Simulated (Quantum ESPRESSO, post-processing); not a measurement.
# 2H-VSe2, 1 layer: cutoff convergence, part 4 of 4

Aim: how far one choice must go before the vacuum level and the energy of 2H-VSe2, 1 layer stand still, and what it costs.

Quantum ESPRESSO 7.5; plane-wave DFT, PBE, GBRV ultrasoft pseudopotentials.

So far. Step 8 (Self-consistent run: ecutwfc 18 Ry, ecutrho 90 Ry): Counted from each run's own zero (the Fermi level), the vacuum level differs from the first run's by +125 meV.

## 9. SCF with pw.x: ecutwfc 40 Ry, ecutrho 160 Ry

Input file c7.in:

```
&control
  prefix = 'c7'
  outdir = './out'
  pseudo_dir = './pseudo'
  calculation = 'scf'
  tprnfor = .true.
/
&system
  ibrav = 0
  nat = 3
  ntyp = 2
  ecutwfc = 40
  ecutrho = 160
  occupations = 'smearing'
  smearing = 'fd'
  degauss = 0.004
  assume_isolated = 'esm'
  esm_bc = 'bc1'
  nspin = 2
  starting_magnetization(2) = 0.17
/
&electrons
  conv_thr = 1e-07
  mixing_beta = 0.4
  electron_maxstep = 120
  mixing_mode = 'local-TF'
/
ATOMIC_SPECIES
  Se  78.9710  se_pbe_v1.uspp.F.UPF
  V   50.9415  v_pbe_v1.4.uspp.F.UPF
CELL_PARAMETERS angstrom
  3.33000000000000 0.00000000000000 0.00000000000000
  -1.66500000000000 2.88386459460218 0.00000000000000
  0.00000000000000 0.00000000000000 20.49176688798093
ATOMIC_POSITIONS crystal
  Se  0.333333333333 0.666666666667 -0.085199263369
  V   0.000000000000 0.000000000000 0.000000000000
  Se  0.333333333333 0.666666666667 0.085199263369
K_POINTS automatic
  12 12 1 0 0 0
```

Command:

```sh
$ OMP_NUM_THREADS=1 mpirun -n 4 pw.x -nk 4 -in c7.in > c7.out
```

The log of the run:

```text
[banner, memory and clock lines left out]
Program PWSCF v.7.5 starts
[...]
Message from routine setup:
[...]
number of electrons       =        25.00
     number of Kohn-Sham states=           17
     kinetic-energy cutoff     =      40.0000  Ry
     charge density cutoff     =     160.0000  Ry
[...]
number of k points=    19  Fermi-Dirac smearing, width (Ry)=  0.0040
[...]
Dense  grid:    45371 G-vectors     FFT dimensions: (  25,  25, 160)
[...]
negative rho (up, down):  1.922E-03 1.398E-03
     Starting wfcs are   18 randomized atomic wfcs
[...]
negative rho (up, down):  1.323E-03 1.768E-03
[...]
estimated scf accuracy    <       0.11226863 Ry
     total magnetization       =     1.00 Bohr mag/cell
     absolute magnetization    =     1.84 Bohr mag/cell
[...]
negative rho (up, down):  5.087E-04 2.905E-03
[...]
estimated scf accuracy    <       0.06916699 Ry
     total magnetization       =     1.00 Bohr mag/cell
     absolute magnetization    =     1.76 Bohr mag/cell
[...]
negative rho (up, down):  4.859E-04 2.969E-03
[...]
estimated scf accuracy    <       0.01725648 Ry
     total magnetization       =     0.99 Bohr mag/cell
     absolute magnetization    =     1.57 Bohr mag/cell
[...]
negative rho (up, down):  8.167E-04 2.536E-03
[...]
estimated scf accuracy    <       0.00570548 Ry
     total magnetization       =     0.99 Bohr mag/cell
     absolute magnetization    =     1.53 Bohr mag/cell
[...]
negative rho (up, down):  9.830E-04 2.379E-03
[...]
estimated scf accuracy    <       0.00320526 Ry
     total magnetization       =     0.99 Bohr mag/cell
     absolute magnetization    =     1.57 Bohr mag/cell
[...]
negative rho (up, down):  9.975E-04 2.365E-03
[...]
estimated scf accuracy    <       0.00167368 Ry
     total magnetization       =     0.99 Bohr mag/cell
     absolute magnetization    =     1.50 Bohr mag/cell
[...]
negative rho (up, down):  8.331E-04 2.537E-03
[...]
estimated scf accuracy    <       0.00118993 Ry
     total magnetization       =     0.99 Bohr mag/cell
     absolute magnetization    =     1.47 Bohr mag/cell
[...]
negative rho (up, down):  1.603E-03 3.297E-03
[...]
estimated scf accuracy    <       0.00055175 Ry
     total magnetization       =     0.99 Bohr mag/cell
     absolute magnetization    =     1.50 Bohr mag/cell
[...]
negative rho (up, down):  9.290E-04 2.539E-03
[...]
estimated scf accuracy    <       0.00041345 Ry
     total magnetization       =     0.99 Bohr mag/cell
     absolute magnetization    =     1.47 Bohr mag/cell
[...]
negative rho (up, down):  2.113E-03 3.705E-03
[...]
estimated scf accuracy    <       0.00011114 Ry
     total magnetization       =     0.99 Bohr mag/cell
     absolute magnetization    =     1.49 Bohr mag/cell
[...]
negative rho (up, down):  1.671E-03 3.251E-03
[...]
estimated scf accuracy    <       0.00017473 Ry
     total magnetization       =     0.99 Bohr mag/cell
     absolute magnetization    =     1.50 Bohr mag/cell
[...]
negative rho (up, down):  1.197E-03 2.715E-03
[...]
estimated scf accuracy    <       0.00007303 Ry
     total magnetization       =     0.99 Bohr mag/cell
     absolute magnetization    =     1.49 Bohr mag/cell
[...]
negative rho (up, down):  1.190E-03 2.717E-03
[...]
estimated scf accuracy    <       0.00000334 Ry
     total magnetization       =     0.99 Bohr mag/cell
     absolute magnetization    =     1.49 Bohr mag/cell
[...]
negative rho (up, down):  1.146E-03 2.679E-03
[...]
estimated scf accuracy    <       0.00000417 Ry
     total magnetization       =     0.99 Bohr mag/cell
     absolute magnetization    =     1.49 Bohr mag/cell
[...]
negative rho (up, down):  1.103E-03 2.642E-03
[...]
estimated scf accuracy    <       0.00000118 Ry
     total magnetization       =     0.99 Bohr mag/cell
     absolute magnetization    =     1.49 Bohr mag/cell
[...]
negative rho (up, down):  1.109E-03 2.642E-03
[...]
estimated scf accuracy    <       0.00000155 Ry
     total magnetization       =     0.99 Bohr mag/cell
     absolute magnetization    =     1.49 Bohr mag/cell
[...]
negative rho (up, down):  1.109E-03 2.641E-03
[...]
estimated scf accuracy    <       0.00000058 Ry
     total magnetization       =     0.99 Bohr mag/cell
     absolute magnetization    =     1.49 Bohr mag/cell
[...]
negative rho (up, down):  1.109E-03 2.641E-03
[...]
estimated scf accuracy    <       0.00000026 Ry
     total magnetization       =     0.99 Bohr mag/cell
     absolute magnetization    =     1.49 Bohr mag/cell
[...]
negative rho (up, down):  1.111E-03 2.644E-03
[...]
the Fermi energy is    -5.2896 ev
!    total energy              =    -232.41757699 Ry
     estimated scf accuracy    <       0.00000002 Ry
     smearing contrib. (-TS)   =      -0.00020704 Ry
     internal energy E=F+TS    =    -232.41736994 Ry
[...]
one-electron contribution =     579.82232680 Ry
     hartree contribution      =    -293.24295317 Ry
     xc contribution           =     -78.90725178 Ry
     ewald contribution        =    -440.08949179 Ry
     total magnetization       =     0.99 Bohr mag/cell
     absolute magnetization    =     1.49 Bohr mag/cell
     convergence has been achieved in  19 iterations
     negative rho (up, down):  1.111E-03 2.644E-03
[...]
Total force =     0.090914     Total SCF correction =     0.000309
[...]
```

The job ended after 34 s (4 MPI ranks of Arm Neoverse V2, shared host; peak memory 0.52 GiB).

This step gave:

- free energy: -3162.2022 eV
- energy at zero smearing: -3162.2008 eV
- Fermi energy: -5.290 eV
- site moments: -0.091, 1.023, -0.091 μB
- vacuum line at the lower end of the cell, over the Fermi level: 5.290 eV
- vacuum line at the upper end of the cell, over the Fermi level: 5.290 eV

The program's own clock; routines nest. Time by routine:

```csv
routine,wall time (s),calls
PWSCF,33.8,1
electrons,32.62,1
c_bands,22.6,20
cegterg,19.73,200
h_psi,14.31,1064
fftw,11.64,24328
vloc_psi,11.45,1064
sum_band,4.43,20
mix_rho,3.55,20
calbec,1.86,1304
ffts,1.74,2054
add_vuspsi,1.42,1064
s_psi,1.39,1064
h_psi:calbec,1.37,1064
```

Counted from each run's own zero (the Fermi level), the vacuum level differs from the first run's by -2 meV.

## 10. Self-consistent run: ecutwfc 40 Ry, ecutrho 320 Ry

c8.in, as its differences from the input of step 9:

```diff
@@ -1,3 +1,3 @@
 &control
-  prefix = 'c7'
+  prefix = 'c8'
   outdir = './out'
@@ -12,3 +12,3 @@
   ecutwfc = 40
-  ecutrho = 160
+  ecutrho = 320
   occupations = 'smearing'
```

Command:

```sh
$ OMP_NUM_THREADS=1 mpirun -n 4 pw.x -nk 4 -in c8.in > c8.out
```

The log of the run:

```text
[banner, memory and clock lines left out]
Program PWSCF v.7.5 starts
[...]
Message from routine setup:
[...]
number of electrons       =        25.00
     number of Kohn-Sham states=           17
     kinetic-energy cutoff     =      40.0000  Ry
     charge density cutoff     =     320.0000  Ry
[...]
number of k points=    19  Fermi-Dirac smearing, width (Ry)=  0.0040
[...]
Dense  grid:   128039 G-vectors     FFT dimensions: (  36,  36, 225)
[...]
negative rho (up, down):  6.523E-04 4.801E-04
     Starting wfcs are   18 randomized atomic wfcs
[...]
negative rho (up, down):  4.414E-04 5.966E-04
[...]
estimated scf accuracy    <       0.11224944 Ry
     total magnetization       =     1.00 Bohr mag/cell
     absolute magnetization    =     1.84 Bohr mag/cell
[...]
negative rho (up, down):  1.620E-04 9.862E-04
[...]
estimated scf accuracy    <       0.06915916 Ry
     total magnetization       =     1.00 Bohr mag/cell
     absolute magnetization    =     1.76 Bohr mag/cell
[...]
negative rho (up, down):  1.542E-04 1.008E-03
[...]
estimated scf accuracy    <       0.01724668 Ry
     total magnetization       =     0.99 Bohr mag/cell
     absolute magnetization    =     1.57 Bohr mag/cell
[...]
negative rho (up, down):  2.676E-04 8.588E-04
[...]
estimated scf accuracy    <       0.00570494 Ry
     total magnetization       =     0.99 Bohr mag/cell
     absolute magnetization    =     1.54 Bohr mag/cell
[...]
negative rho (up, down):  3.248E-04 8.047E-04
[...]
estimated scf accuracy    <       0.00320511 Ry
     total magnetization       =     0.99 Bohr mag/cell
     absolute magnetization    =     1.57 Bohr mag/cell
[...]
negative rho (up, down):  3.294E-04 8.000E-04
[...]
estimated scf accuracy    <       0.00167674 Ry
     total magnetization       =     0.99 Bohr mag/cell
     absolute magnetization    =     1.50 Bohr mag/cell
[...]
negative rho (up, down):  2.735E-04 8.590E-04
[...]
estimated scf accuracy    <       0.00118727 Ry
     total magnetization       =     0.99 Bohr mag/cell
     absolute magnetization    =     1.47 Bohr mag/cell
[...]
negative rho (up, down):  9.926E-04 1.630E-03
[...]
estimated scf accuracy    <       0.00055777 Ry
     total magnetization       =     0.99 Bohr mag/cell
     absolute magnetization    =     1.50 Bohr mag/cell
[...]
negative rho (up, down):  2.944E-04 8.569E-04
[...]
estimated scf accuracy    <       0.00041263 Ry
     total magnetization       =     0.99 Bohr mag/cell
     absolute magnetization    =     1.47 Bohr mag/cell
[...]
negative rho (up, down):  1.499E-03 2.058E-03
[...]
estimated scf accuracy    <       0.00011564 Ry
     total magnetization       =     0.99 Bohr mag/cell
     absolute magnetization    =     1.49 Bohr mag/cell
[...]
negative rho (up, down):  1.099E-03 1.658E-03
[...]
estimated scf accuracy    <       0.00017107 Ry
     total magnetization       =     0.99 Bohr mag/cell
     absolute magnetization    =     1.50 Bohr mag/cell
[...]
negative rho (up, down):  4.845E-04 1.030E-03
[...]
estimated scf accuracy    <       0.00007481 Ry
     total magnetization       =     0.99 Bohr mag/cell
     absolute magnetization    =     1.49 Bohr mag/cell
[...]
negative rho (up, down):  4.584E-04 1.009E-03
[...]
estimated scf accuracy    <       0.00000309 Ry
     total magnetization       =     0.99 Bohr mag/cell
     absolute magnetization    =     1.49 Bohr mag/cell
[...]
negative rho (up, down):  4.028E-04 9.596E-04
[...]
estimated scf accuracy    <       0.00000447 Ry
     total magnetization       =     0.99 Bohr mag/cell
     absolute magnetization    =     1.49 Bohr mag/cell
[...]
negative rho (up, down):  3.227E-04 8.976E-04
[...]
estimated scf accuracy    <       0.00000091 Ry
     total magnetization       =     0.99 Bohr mag/cell
     absolute magnetization    =     1.49 Bohr mag/cell
[...]
negative rho (up, down):  3.269E-04 9.004E-04
[...]
estimated scf accuracy    <       0.00000136 Ry
     total magnetization       =     0.99 Bohr mag/cell
     absolute magnetization    =     1.49 Bohr mag/cell
[...]
negative rho (up, down):  3.263E-04 8.989E-04
[...]
estimated scf accuracy    <       0.00000049 Ry
     total magnetization       =     0.99 Bohr mag/cell
     absolute magnetization    =     1.49 Bohr mag/cell
[...]
negative rho (up, down):  3.280E-04 9.010E-04
[...]
estimated scf accuracy    <       0.00000027 Ry
     total magnetization       =     0.99 Bohr mag/cell
     absolute magnetization    =     1.49 Bohr mag/cell
[...]
negative rho (up, down):  3.289E-04 9.024E-04
[...]
estimated scf accuracy    <       0.00000012 Ry
     total magnetization       =     0.99 Bohr mag/cell
     absolute magnetization    =     1.48 Bohr mag/cell
[...]
negative rho (up, down):  3.299E-04 9.033E-04
[...]
the Fermi energy is    -5.2881 ev
!    total energy              =    -232.41760985 Ry
     estimated scf accuracy    <       0.00000008 Ry
     smearing contrib. (-TS)   =      -0.00020737 Ry
     internal energy E=F+TS    =    -232.41740248 Ry
[...]
one-electron contribution =     579.82581300 Ry
     hartree contribution      =    -293.24638637 Ry
     xc contribution           =     -78.90733732 Ry
     ewald contribution        =    -440.08949179 Ry
     total magnetization       =     0.99 Bohr mag/cell
     absolute magnetization    =     1.48 Bohr mag/cell
     convergence has been achieved in  20 iterations
     negative rho (up, down):  3.299E-04 9.033E-04
[...]
Total force =     0.090885     Total SCF correction =     0.000823
[...]
```

Run time: 49 s. Hardware: 4 MPI ranks; peak memory 0.89 GiB; 3.3 min of CPU time.

This step gave:

| Item | Value |
| --- | --- |
| free energy | -3162.2027 eV |
| energy at zero smearing | -3162.2013 eV |
| Fermi energy | -5.288 eV |
| absolute magnetization | 1.48 μB |
| vacuum line at the lower end of the cell, over the Fermi level | 5.288 eV |
| vacuum line at the upper end of the cell, over the Fermi level | 5.288 eV |

The program's own clock; routines nest. Time by routine:

```csv
routine,wall time (s),calls
PWSCF,48.59,1
electrons,46.52,1
c_bands,23.95,21
cegterg,21.09,210
h_psi,15.28,1124
fftw,12.39,25490
vloc_psi,12.22,1124
sum_band,9.73,21
v_of_rho,4.68,21
newd,4.25,21
mix_rho,4.04,21
calbec,1.97,1374
fft,1.9,540
ffts,1.89,2181
```

Counted from each run's own zero (the Fermi level), the vacuum level differs from the first run's by -3 meV.

## 11. The series side by side

All levels:

```csv
level,vacuum level over the Fermi level (eV),its change from the first (meV),energy from the first (meV an atom),SCF iterations,wall time (s),peak memory (GiB),CPU time (s)
"ecutwfc 60 Ry, ecutrho 300 Ry",5.291,0,0,19,79.67,1,318.1
"ecutwfc 50 Ry, ecutrho 250 Ry",5.289,-2.295,0.4964,16,56.11,0.8,223.8
"ecutwfc 40 Ry, ecutrho 200 Ry",5.288,-3.1,1.466,18,40.75,0.55,162.3
"ecutwfc 34 Ry, ecutrho 170 Ry",5.29,-1.509,6.339,19,35.06,0.45,139.7
"ecutwfc 28 Ry, ecutrho 140 Ry",5.294,2.917,97.02,21,33.94,0.42,135.3
"ecutwfc 22 Ry, ecutrho 110 Ry",5.316,24.45,1011,23,16.38,0.36,65.03
"ecutwfc 18 Ry, ecutrho 90 Ry",5.416,124.9,4190,22,13.99,0.31,55.48
"ecutwfc 40 Ry, ecutrho 160 Ry",5.29,-1.895,1.567,19,34.42,0.52,137.2
"ecutwfc 40 Ry, ecutrho 320 Ry",5.288,-3.396,1.419,20,49.21,0.89,196.1
```

## 12. Outcome

```json
{
 "vacuum level over the Fermi level, ecutwfc 60 Ry, ecutrho 300 Ry": "5.291 eV",
 "cheapest step of the main series that, with all steps before it, keeps the vacuum level within 20 meV of the first": "ecutwfc 28 Ry, ecutrho 140 Ry: +3 meV, 2.3 min of CPU time against 5.3 min",
 "setting with the largest shift of the level": "ecutwfc 18 Ry, ecutrho 90 Ry: +125 meV"
}
```

In words: The cheapest step of the main series that, with all steps before it, keeps the vacuum level within 20 meV of the first is ecutwfc 28 Ry, ecutrho 140 Ry: +3 meV, 2.3 min of CPU time against 5.3 min. Over the series the energy moves by up to 4190 meV an atom and the vacuum level by up to 125 meV. The sheet is magnetic and may have a gap, in which case the Fermi level sits where the smearing puts it. The times come from a shared host and are rough. Peak memory is sampled during the run and can miss the peak. The geometry is as built, not relaxed.

[Logs are printed without paths, hosts, clocks, repeated set-up lines and the standing remarks that a program may print on its own settings, such as how far it seeks lower states.]

[Hosts, paths, dates, database ids (printed as entryN), source tags and the programs' standing remarks are cut or masked in the printed files.]

[Maps of the electrostatic potential energy from the unnamed code leave out the sawtooth potential of an applied field or a dipole correction, so their vacuum need not be flat; planar profiles and work functions include it.]
